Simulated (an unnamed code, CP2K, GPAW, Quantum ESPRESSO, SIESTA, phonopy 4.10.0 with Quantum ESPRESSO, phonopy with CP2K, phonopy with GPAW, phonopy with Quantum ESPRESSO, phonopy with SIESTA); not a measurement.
## Ca3Ru (Pm-3m): modes at Γ in several programs

Is this structure of Ca3Ru (Pm-3m) stable at the zone centre, and do the programs agree?

Method: DFT PBE, scalar-relativistic, plane waves, JTH PAW pseudopotentials (first level), in Quantum ESPRESSO 7.5.

The structure was built from a prototype and need not be the compound's stable phase.

### 1. Starting point

It takes space group Pm-3m (No. 221, cubic). Conventional cell: a = 5.119 Å, b = 5.119 Å, c = 5.119 Å, α = 90.00°, β = 90.00°, γ = 90.00°. Nearest to Ru lie 12 Ca at 3.62 Å. Nearest to Ca lie 8 Ca at 3.62 Å and 4 Ru at 3.62 Å. Farther neighbours are not listed.

### 2. A probe with smearing

A cheap run with smearing and empty bands tells whether the crystal has a gap, which sets the smearing width and the k meshes later on.

This step: DFT PBE, scalar-relativistic, plane waves, PAW; PAW set soft_1 (unnamed code).

The input, input.yaml:

```yaml
crystal:
  lattice:
    - [5.11865525, 0.0, 0.0]
    - [0.0, 5.11865525, 0.0]
    - [0.0, 0.0, 5.11865525]
  atoms:
    - { symbol: Ru, position: [0.0, 0.0, 0.0] }
    - { symbol: Ca, position: [0.0, 0.5, 0.5] }
    - { symbol: Ca, position: [0.5, 0.0, 0.5] }
    - { symbol: Ca, position: [0.5, 0.5, 0.0] }
kpoints:
  mp_grid: { grid: [4, 4, 4] }
hamiltonian:
  xc: pbe
  pseudopotentials: { kind: paw, paw: { folder: soft_1 } }
scf:
  occupations: { method: gaussian, width: 0.1 }
output:
  forces: true
  stress: true
  eigenvalues: true
```

Started as:

```console
$ dft run input.yaml --threads 4 --pin off --max-ram 9216MiB --backend cpu --events-out ev --progress --plain --runs-dir out
```

Numbers of over 12 decimals in the logs are rounded to 6 here.

Output:

```text
Engine: dft, aarch64-unknown-linux-gnu
Pseudopotentials: kind: paw
Pseudopotential: Ru, paw, valence charge 16, recommended cutoff 420 eV (normal), soft_1/Ru.paw
Pseudopotential: Ca, paw, valence charge 10, recommended cutoff 420 eV (normal), soft_1/Ca.paw
Functional definition: PBE
  parameter kappa = 0.804
  parameter beta = 0.066725
  exchange = pbe_x(kappa = kappa, mu = beta*pi^2/3)
  correlation = pbe_c(beta = beta)
Crystal: 4 atoms, lattice volume = 134.112 Å³
Basis set: ecut = 420 eV, 2601 PW (Γ), exchange–correlation on 72×72×72 points (8 copies of the dense FFT grid, shifted against one another)
Bands: 28, of which v1, the nominal top of the filled ones, is band 23 counted from 1 (22 counted from 0)
Symmetry: 48 space group operations
Space group: Pm-3m (ITA 221), of the structure as read, at distance tolerance 5.1e-5 Å
k-points: 10 of 64
[...]
Σ components = -11327.301392   (vs F -11327.301392, Δ=0.00e0)
--- Forces (eV/Å), atoms counted from 1 ---
  atom   1  Ru    -0.00000000    -0.00000000    -0.00000000
  atom   2  Ca     0.00000000    -0.00000000     0.00000000
  atom   3  Ca     0.00000000    -0.00000000     0.00000000
  atom   4  Ca     0.00000000    -0.00000000     0.00000000
  max |Σ_I F_I| component: 3.88e-29 eV/Å
--- Stress (GPa, compression-positive) ---
       -5.192987       0.000000       0.000000
       -0.000000      -5.192987      -0.000000
        0.000000      -0.000000      -5.192987
  P = ⅓ Tr σ = -5.1930 GPa (-51.930 kbar)
--- Band table (eV; the first three rows and the last of 10) ---
  k-point 0: bands = [... 19 lower, 5.7538, 5.9988, 5.9988, 5.9988, 8.3243, 8.3243, 8.3243, 8.4771, ... 1 higher]
  k-point 1: bands = [... 19 lower, 5.9739, 6.0523, 6.0523, 6.0763, 7.4238, 7.9938, 7.9938, 8.2322, ... 1 higher]
  k-point 2: bands = [... 19 lower, 6.1150, 6.1150, 6.1626, 6.5437, 6.8665, 7.7470, 7.7470, 8.1273, ... 1 higher]
  k-point 9: bands = [... 19 lower, 5.4287, 6.4972, 6.4972, 6.7303, 7.2557, 7.2557, 7.2557, 7.5823, ... 1 higher]
[key lines of the parts left out:]
SCF converged after 13 iterations
Free energy (F): -11327.301392 eV
Fermi energy:    6.602019 eV
```

It took 1.1 s on 4 threads of Arm Neoverse V1, shared host; peak memory 0.38 GiB; 3.8 s of CPU time.

Numbers from this step:

```
pressure          : -5.193 GPa
volume per atom   : 33.53 Å³
gap on the k-mesh : 0 eV
```

No gap opens on this mesh, so smearing is kept; the start stands at -5.2 GPa.

### 3. Relaxing the cell, Quantum ESPRESSO PBE

A level has its own equilibrium cell, which is sought here; levels that aren't relaxed below take the first one's cell. Plane waves with JTH PAW potentials: the basis doesn't move with the atoms and converges with the cutoff.

This step: DFT PBE, scalar-relativistic, plane waves, JTH PAW pseudopotentials (Quantum ESPRESSO 7.5).

The input, relax.py:

```python
import os
import numpy as np
from ase.io import read, write
from ase.calculators.espresso import Espresso, EspressoProfile
from ase.constraints import FixSymmetry
from ase.optimize import BFGS
from ase.filters import FrechetCellFilter

def calculator(label):
    return Espresso(profile=EspressoProfile(command='mpirun -n 4 pw.x -nk 4', pseudo_dir=os.path.abspath('pseudo')), directory=label,
                    pseudopotentials={'Ru': 'Ru.upf', 'Ca': 'Ca.upf'}, kpts=(8, 8, 8),
                    input_data=dict(ecutwfc=54.0, ecutrho=270.0, occupations='smearing', smearing='fd', degauss=0.00735, conv_thr=1e-10,
                                    mixing_beta=0.7, electron_maxstep=200, tprnfor=True, tstress=True))

atoms = read('POSCAR')
atoms.set_constraint(FixSymmetry(atoms, symprec=1e-3))
atoms.calc = calculator('relax')
opt = BFGS(FrechetCellFilter(atoms), trajectory='relax.traj')
if not opt.run(fmax=0.002, steps=80):
    raise RuntimeError('relaxation not converged')
print('cell', atoms.cell.cellpar().round(4), 'volume per atom', round(atoms.get_volume() / len(atoms), 4))
```

The input, POSCAR:

```
Ru Ca
 1.0000000000000000
     5.1186552499999998    0.0000000000000000    0.0000000000000000
     0.0000000000000000    5.1186552499999998    0.0000000000000000
     0.0000000000000000    0.0000000000000000    5.1186552499999998
 Ru  Ca 
   1   3
Direct
  0.0000000000000000  0.0000000000000000  0.0000000000000000
  0.0000000000000000  0.5000000000000000  0.5000000000000000
  0.5000000000000000  0.0000000000000000  0.5000000000000000
  0.5000000000000000  0.5000000000000000  0.0000000000000000
```

Started as:

```console
$ python relax.py
```

Output:

```text
[clock times left out]
Step          Energy          fmax
BFGS:    0   -11321.211993        1.077717
BFGS:    1   -11321.260260        1.033635
BFGS:    2   -11321.682724        0.364276
BFGS:    3   -11321.726900        0.084051
BFGS:    4   -11321.729885        0.004902
BFGS:    5   -11321.729855        0.000098
cell [ 4.7429  4.7429  4.7429 90.     90.     90.    ] volume per atom 26.6733
```

The steps of the relaxation:

| step | energy less that of the first step (eV) | volume (Å³) |
| --- | --- | --- |
| 1 | 0.0000 | 134.11 |
| 2 | -0.0483 | 132.57 |
| 3 | -0.4707 | 114.11 |
| 4 | -0.5149 | 105.16 |
| 5 | -0.5179 | 106.78 |
| 6 | -0.5179 | 106.69 |

| conventional cell, symmetrised | before | after | change |
| --- | --- | --- | --- |
| a (Å) | 5.119 | 4.743 | -7.3 % |
| b (Å) | 5.119 | 4.743 | -7.3 % |
| c (Å) | 5.119 | 4.743 | -7.3 % |
| volume (Å³/atom) | 33.53 | 26.67 | -20.4 % |

The relaxed structure:

```cif
data_structure
_symmetry_space_group_name_H-M 'P 1'
_symmetry_Int_Tables_number 1
_cell_length_a 4.7429
_cell_length_b 4.7429
_cell_length_c 4.7429
_cell_angle_alpha 90.000
_cell_angle_beta 90.000
_cell_angle_gamma 90.000
_cell_volume 106.69
loop_
_atom_site_label
_atom_site_type_symbol
_atom_site_fract_x
_atom_site_fract_y
_atom_site_fract_z
_atom_site_occupancy
Ru1 Ru 0.00000 0.00000 0.00000 1
Ca2 Ca 0.00000 0.50000 0.50000 1
Ca3 Ca 0.50000 0.00000 0.50000 1
Ca4 Ca 0.50000 0.50000 0.00000 1
```

Worked out from the results:

```yaml
volume_per_atom: 26.67 Å³
```

The cutoff is raised for this step, since the stress converges more slowly than the forces and a low one would shrink the cell.

### 4. Forces on displaced atoms, Quantum ESPRESSO PBE (own cell)

At the zone centre all cells move alike, so single atoms of the unit cell are moved, by 0.02 Å along the few directions that symmetry leaves unlike.

The input, forces.py:

```python
import os
import numpy as np
from ase.io import read, write
from ase.calculators.espresso import Espresso, EspressoProfile
from glob import glob

def calculator(label):
    return Espresso(profile=EspressoProfile(command='mpirun -n 4 pw.x -nk 4', pseudo_dir=os.path.abspath('pseudo')), directory=label,
                    pseudopotentials={'Ru': 'Ru.upf', 'Ca': 'Ca.upf'}, kpts=(8, 8, 8),
                    input_data=dict(ecutwfc=40.0, ecutrho=200.0, occupations='smearing', smearing='fd', degauss=0.00735, conv_thr=1e-10,
                                    mixing_beta=0.7, electron_maxstep=200, tprnfor=True, tstress=False))

forces = []
for name in sorted(glob('POSCAR-*')):
    atoms = read(name, format='vasp')
    atoms.calc = calculator(name.replace('POSCAR', 'disp'))
    forces.append(atoms.get_forces())
    print(name, 'energy', round(atoms.get_potential_energy(), 6), 'eV  largest force', round(float(abs(forces[-1]).max()), 5), 'eV/A', flush=True)
np.save('forces.npy', np.array(forces))
```

The input, POSCAR:

```
Ru Ca
 1.0000000000000000
     4.7429164000000013    0.0000000000000000    0.0000000000000000
     0.0000000000000000    4.7429164000000013    0.0000000000000000
     0.0000000000000000    0.0000000000000000    4.7429164000000013
 Ru  Ca 
   1   3
Direct
  0.0000000000000000  0.0000000000000000  0.0000000000000000
  0.0000000000000000  0.5000000000000000  0.5000000000000000
  0.5000000000000000  0.0000000000000000  0.5000000000000000
  0.5000000000000000  0.5000000000000000  0.0000000000000000
```

The input, displace.py:

```python
import phonopy
from phonopy.interface.calculator import read_crystal_structure, write_supercells_with_displacements

cell, info = read_crystal_structure('POSCAR', interface_mode='vasp')
ph = phonopy.Phonopy(cell, supercell_matrix=[1, 1, 1], primitive_matrix='P')
ph.generate_displacements(distance=0.02)
write_supercells_with_displacements('vasp', ph.supercell, ph.supercells_with_displacements)
ph.save('phonopy_disp.yaml')
print(len(ph.supercells_with_displacements), 'displaced supercells of', len(ph.supercell), 'atoms')
```

Started as:

```console
$ python displace.py
$ python forces.py
```

Output:

```text
POSCAR-001 energy -11321.71723 eV  largest force 0.02511 eV/A
POSCAR-002 energy -11321.716524 eV  largest force 0.08997 eV/A
```

The largest force components lie between 0.025 and 0.090 eV/Å. The forces are taken at 40 Ry, well under the cutoff of the relaxation, so they carry a larger basis error.

### 5. From forces to phonons, Quantum ESPRESSO PBE (own cell)

Forces over shifts give the constants, symmetry fills in the rest, and the drift of the forces is removed so that the acoustic modes vanish at Γ.

The input, phonons.py:

```python
import numpy as np
import phonopy

ph = phonopy.load('phonopy_disp.yaml', produce_fc=False, is_nac=False)
f = np.load('forces.npy')
ph.forces = f - f.mean(axis=1, keepdims=True)
ph.produce_force_constants()
ph.symmetrize_force_constants()
ph.run_qpoints([[0, 0, 0]])
print('THz', np.round(ph.qpoints.frequencies[0], 3))
ph.set_irreps([0, 0, 0], degeneracy_tolerance=0.05)
ph.show_irreps()
```

Started as:

```console
$ python phonons.py
```

Output:

```text
THz [-0.    -0.     0.     1.536  1.536  1.536  3.486  3.486  3.486  7.22
  7.22   7.22 ]

-------------------------------
  Irreducible representations
-------------------------------
q-point: [0. 0. 0.]
Point group: m-3m
Point group at q-point: m-3m

Original rotation matrices:

     1         2         3         4         5         6
 --------  --------  --------  --------  --------  --------
  1  0  0  -1  0  0   0 -1  0   0  1  0  -1  0  0   1  0  0
  0  1  0   0 -1  0   1  0  0  -1  0  0   0 -1  0   0  1  0
  0  0  1   0  0 -1   0  0  1   0  0 -1   0  0  1   0  0 -1

     7         8         9        10        11        12
 --------  --------  --------  --------  --------  --------
  0  1  0   0 -1  0   1  0  0  -1  0  0   0 -1  0   0  1  0
 -1  0  0   1  0  0   0 -1  0   0  1  0  -1  0  0   1  0  0
  0  0  1   0  0 -1   0  0 -1   0  0  1   0  0 -1   0  0  1

    13        14        15        16        17        18
 --------  --------  --------  --------  --------  --------
 -1  0  0   1  0  0   0  1  0   0 -1  0   0  0  1   0  0 -1
  0  1  0   0 -1  0   1  0  0  -1  0  0   1  0  0  -1  0  0
  0  0 -1   0  0  1   0  0 -1   0  0  1   0  1  0   0 -1  0

    19        20        21        22        23        24
 --------  --------  --------  --------  --------  --------
  0  0  1   0  0 -1   0  0  1   0  0 -1   0  0  1   0  0 -1
  0 -1  0   0  1  0  -1  0  0   1  0  0   0  1  0   0 -1  0
  1  0  0  -1  0  0   0 -1  0   0  1  0  -1  0  0   1  0  0

    25        26        27        28        29        30
 --------  --------  --------  --------  --------  --------
  0  0 -1   0  0  1   0  0 -1   0  0  1   0  0 -1   0  0  1
  1  0  0  -1  0  0   0 -1  0   0  1  0  -1  0  0   1  0  0
  0 -1  0   0  1  0  -1  0  0   1  0  0   0  1  0   0 -1  0

    31        32        33        34        35        36
 --------  --------  --------  --------  --------  --------
  0  0 -1   0  0  1   0  1  0   0 -1  0   1  0  0  -1  0  0
[...]
37        38        39        40        41        42
 --------  --------  --------  --------  --------  --------
[...]
43        44        45        46        47        48
 --------  --------  --------  --------  --------  --------
[...]
Transformation matrix:

 1.000  0.000  0.000
 0.000  1.000  0.000
 0.000  0.000  1.000

Rotation matrices after transformation matrix:

     E         i        C4        S4       C4^2       sgh
 --------  --------  --------  --------  --------  --------
[...]
C4        S4       C4^2       sgh       C2        sgd
 --------  --------  --------  --------  --------  --------
[...]
C4^2       sgh       C2        sgd       C3        S6
 --------  --------  --------  --------  --------  --------
[...]
C2        sgd       C3        S6        C4        S4
 --------  --------  --------  --------  --------  --------
[...]
C3        S6        C2        sgd       C3        S6
 --------  --------  --------  --------  --------  --------
[...]
C4        S4        C3        S6        C4        S4
 --------  --------  --------  --------  --------  --------
[...]
0  1  0   0 -1  0   0  0  1   0  0 -1   0  0  1   0  0 -1
  1  0  0  -1  0  0   1  0  0  -1  0  0   0 -1  0   0  1  0

    C3        S6        C2        sgd       C3        S6
 --------  --------  --------  --------  --------  --------
  0 -1  0   0  1  0  -1  0  0   1  0  0   0 -1  0   0  1  0
  0  0  1   0  0 -1   0  0  1   0  0 -1   0  0 -1   0  0  1
 -1  0  0   1  0  0   0  1  0   0 -1  0   1  0  0  -1  0  0

    C2        sgd       C3        S6        C4        S4
 --------  --------  --------  --------  --------  --------
 -1  0  0   1  0  0   0  1  0   0 -1  0   1  0  0  -1  0  0
  0  0 -1   0  0  1   0  0 -1   0  0  1   0  0 -1   0  0  1
  0 -1  0   0  1  0  -1  0  0   1  0  0   0  1  0   0 -1  0

Character table:

  1 (  -0.000): T1u
    ( 3,   0.0) ( 3, 180.0) ( 1,   0.0) ( 1, 180.0) ( 1, 180.0) ( 1,   0.0)
    ( 1,   0.0) ( 1, 180.0) ( 1, 180.0) ( 1,   0.0) ( 1, 180.0) ( 1,   0.0)
    ( 1, 180.0) ( 1,   0.0) ( 1, 180.0) ( 1,   0.0) ( 0,   0.0) ( 0,   0.0)
    ( 1, 180.0) ( 1,   0.0) ( 0,   0.0) ( 0,   0.0) ( 1,   0.0) ( 1, 180.0)
    ( 0,   0.0) ( 0,   0.0) ( 1, 180.0) ( 1,   0.0) ( 0,   0.0) ( 0,   0.0)
    ( 1,   0.0) ( 1, 180.0) ( 0,   0.0) ( 0,   0.0) ( 1,   0.0) ( 1, 180.0)
    ( 0,   0.0) ( 0,   0.0) ( 1, 180.0) ( 1,   0.0) ( 0,   0.0) ( 0,   0.0)
    ( 1, 180.0) ( 1,   0.0) ( 0,   0.0) ( 0,   0.0) ( 1,   0.0) ( 1, 180.0)

  4 (   1.536): T1u
    ( 3,   0.0) ( 3, 180.0) ( 1,   0.0) ( 1, 180.0) ( 1, 180.0) ( 1,   0.0)
    ( 1,   0.0) ( 1, 180.0) ( 1, 180.0) ( 1,   0.0) ( 1, 180.0) ( 1,   0.0)
    ( 1, 180.0) ( 1,   0.0) ( 1, 180.0) ( 1,   0.0) ( 0,   0.0) ( 0,   0.0)
    ( 1, 180.0) ( 1,   0.0) ( 0,   0.0) ( 0,   0.0) ( 1,   0.0) ( 1, 180.0)
    ( 0,   0.0) ( 0,   0.0) ( 1, 180.0) ( 1,   0.0) ( 0,   0.0) ( 0,   0.0)
    ( 1,   0.0) ( 1, 180.0) ( 0,   0.0) ( 0,   0.0) ( 1,   0.0) ( 1, 180.0)
    ( 0,   0.0) ( 0,   0.0) ( 1, 180.0) ( 1,   0.0) ( 0,   0.0) ( 0,   0.0)
    ( 1, 180.0) ( 1,   0.0) ( 0,   0.0) ( 0,   0.0) ( 1,   0.0) ( 1, 180.0)

  7 (   3.486): T2u
[...]
10 (   7.220): T1u
    ( 3,   0.0) ( 3, 180.0) ( 1,   0.0) ( 1, 180.0) ( 1, 180.0) ( 1,   0.0)
    ( 1,   0.0) ( 1, 180.0) ( 1, 180.0) ( 1,   0.0) ( 1, 180.0) ( 1,   0.0)
    ( 1, 180.0) ( 1,   0.0) ( 1, 180.0) ( 1,   0.0) ( 0,   0.0) ( 0,   0.0)
    ( 1, 180.0) ( 1,   0.0) ( 0,   0.0) ( 0,   0.0) ( 1,   0.0) ( 1, 180.0)
    ( 0,   0.0) ( 0,   0.0) ( 1, 180.0) ( 1,   0.0) ( 0,   0.0) ( 0,   0.0)
    ( 1,   0.0) ( 1, 180.0) ( 0,   0.0) ( 0,   0.0) ( 1,   0.0) ( 1, 180.0)
    ( 0,   0.0) ( 0,   0.0) ( 1, 180.0) ( 1,   0.0) ( 0,   0.0) ( 0,   0.0)
    ( 1, 180.0) ( 1,   0.0) ( 0,   0.0) ( 0,   0.0) ( 1,   0.0) ( 1, 180.0)
```

Numbers from this step:

```
highest optical zone-centre mode (no LO-TO term) : 240.8 cm⁻¹
lowest optical zone-centre mode                  : 51.23 cm⁻¹
```

No LO-TO term; unit eigenvectors of the mass-weighted matrix. The modes at Γ (shares of kinetic energy by element, %):

| mode | frequency (cm⁻¹) | symmetry | Ru % | Ca % |
| --- | --- | --- | --- | --- |
| 1 | 0.0 | T1u | 46 | 54 |
| 2 | 0.0 | T1u | 46 | 54 |
| 3 | 0.0 | T1u | 46 | 54 |
| 4 | 51.2 | T1u | 53 | 47 |
| 5 | 51.2 | T1u | 53 | 47 |
| 6 | 51.2 | T1u | 53 | 47 |
| 7 | 116.3 | T2u | 0 | 100 |
| 8 | 116.3 | T2u | 0 | 100 |
| 9 | 116.3 | T2u | 0 | 100 |
| 10 | 240.8 | T1u | 1 | 99 |
| 11 | 240.8 | T1u | 1 | 99 |
| 12 | 240.8 | T1u | 1 | 99 |

Displacements in mode 4 (51.2 cm⁻¹), the largest set to 1:
```
Ru1  0.02  1.00  0.24
Ca2 -0.01 -0.96 -0.23
Ca3 -0.02 -0.61 -0.23
Ca4 -0.02 -0.96 -0.15
```

Displacements in mode 12 (240.8 cm⁻¹), the largest set to 1:
```
Ru1  0.00  0.02 -0.07
Ca2  0.00  0.09 -0.41
Ca3  0.00 -0.22 -0.41
Ca4  0.00  0.09  1.00
```

The lowest optical mode at Γ lies at 51 cm⁻¹.

### 6. Relaxing the cell, GPAW PBE

A level has its own equilibrium cell, which is sought here; levels that aren't relaxed below take the first one's cell. Plane waves don't move with the atoms and converge with the cutoff; the PAW setups add fixed atomic parts.

This step: DFT PBE, scalar-relativistic, plane waves, GPAW PAW setups (GPAW 26.7.0).

The input, relax.py:

```python
import os
import numpy as np
from ase.io import read, write
from gpaw import GPAW, PW, FermiDirac
from ase.constraints import FixSymmetry
from ase.optimize import BFGS
from ase.filters import FrechetCellFilter

def calculator(label):
    return GPAW(mode=PW(650), xc='PBE', kpts={'size': (10, 10, 10), 'gamma': True}, occupations=FermiDirac(0.1),
                convergence={'forces': 1e-4, 'density': 1e-7}, maxiter=200, txt=label + '.txt')

atoms = read('POSCAR')
atoms.set_constraint(FixSymmetry(atoms, symprec=1e-3))
atoms.calc = calculator('relax')
opt = BFGS(FrechetCellFilter(atoms), trajectory='relax.traj')
if not opt.run(fmax=0.002, steps=80):
    raise RuntimeError('relaxation not converged')
print('cell', atoms.cell.cellpar().round(4), 'volume per atom', round(atoms.get_volume() / len(atoms), 4))
```

POSCAR is that of step 4.

Started as:

```console
$ mpirun -n 4 gpaw python relax.py
```

Output:

```text
[clock times left out]
Step          Energy          fmax
BFGS:    0      -14.133419        0.056377
BFGS:    1      -14.133572        0.052852
BFGS:    2      -14.134792        0.000522
cell [ 4.7582  4.7582  4.7582 90.     90.     90.    ] volume per atom 26.9322
cell [ 4.7582  4.7582  4.7582 90.     90.     90.    ] volume per atom 26.9322
cell [ 4.7582  4.7582  4.7582 90.     90.     90.    ] volume per atom 26.9322
cell [ 4.7582  4.7582  4.7582 90.     90.     90.    ] volume per atom 26.9322
```

Step by step:

| step | energy less that of the first step (eV) | volume (Å³) |
| --- | --- | --- |
| 1 | 0.0000 | 106.69 |
| 2 | -0.0002 | 106.76 |
| 3 | -0.0014 | 107.73 |

| conventional cell, symmetrised | before | after | change |
| --- | --- | --- | --- |
| a (Å) | 4.743 | 4.758 | +0.3 % |
| b (Å) | 4.743 | 4.758 | +0.3 % |
| c (Å) | 4.743 | 4.758 | +0.3 % |
| volume (Å³/atom) | 26.67 | 26.93 | +1.0 % |

The relaxed structure:

```
CELL_PARAMETERS angstrom
4.75821 0.00000 0.00000
0.00000 4.75821 0.00000
0.00000 0.00000 4.75821
ATOMIC_POSITIONS crystal
Ru 0.00000 0.00000 0.00000
Ca 0.00000 0.50000 0.50000
Ca 0.50000 0.00000 0.50000
Ca 0.50000 0.50000 0.00000
```

Numbers from this step:

```
volume per atom : 26.93 Å³
```

Its volume is 1.0 % above that of the first level. The cutoff is raised for this step, since the stress converges more slowly than the forces and a low one would shrink the cell.

(Continued in part 2 of 3.)

[Host names and launcher messages were left out of these logs when they were recorded.]

[Logs are printed without paths, hosts, clocks, repeated set-up lines and the standing remarks that a program may print on its own settings, such as how far it seeks lower states.]

[Hosts, paths, dates, database ids (printed as entryN), source tags and the programs' standing remarks are cut or masked in the printed files.]
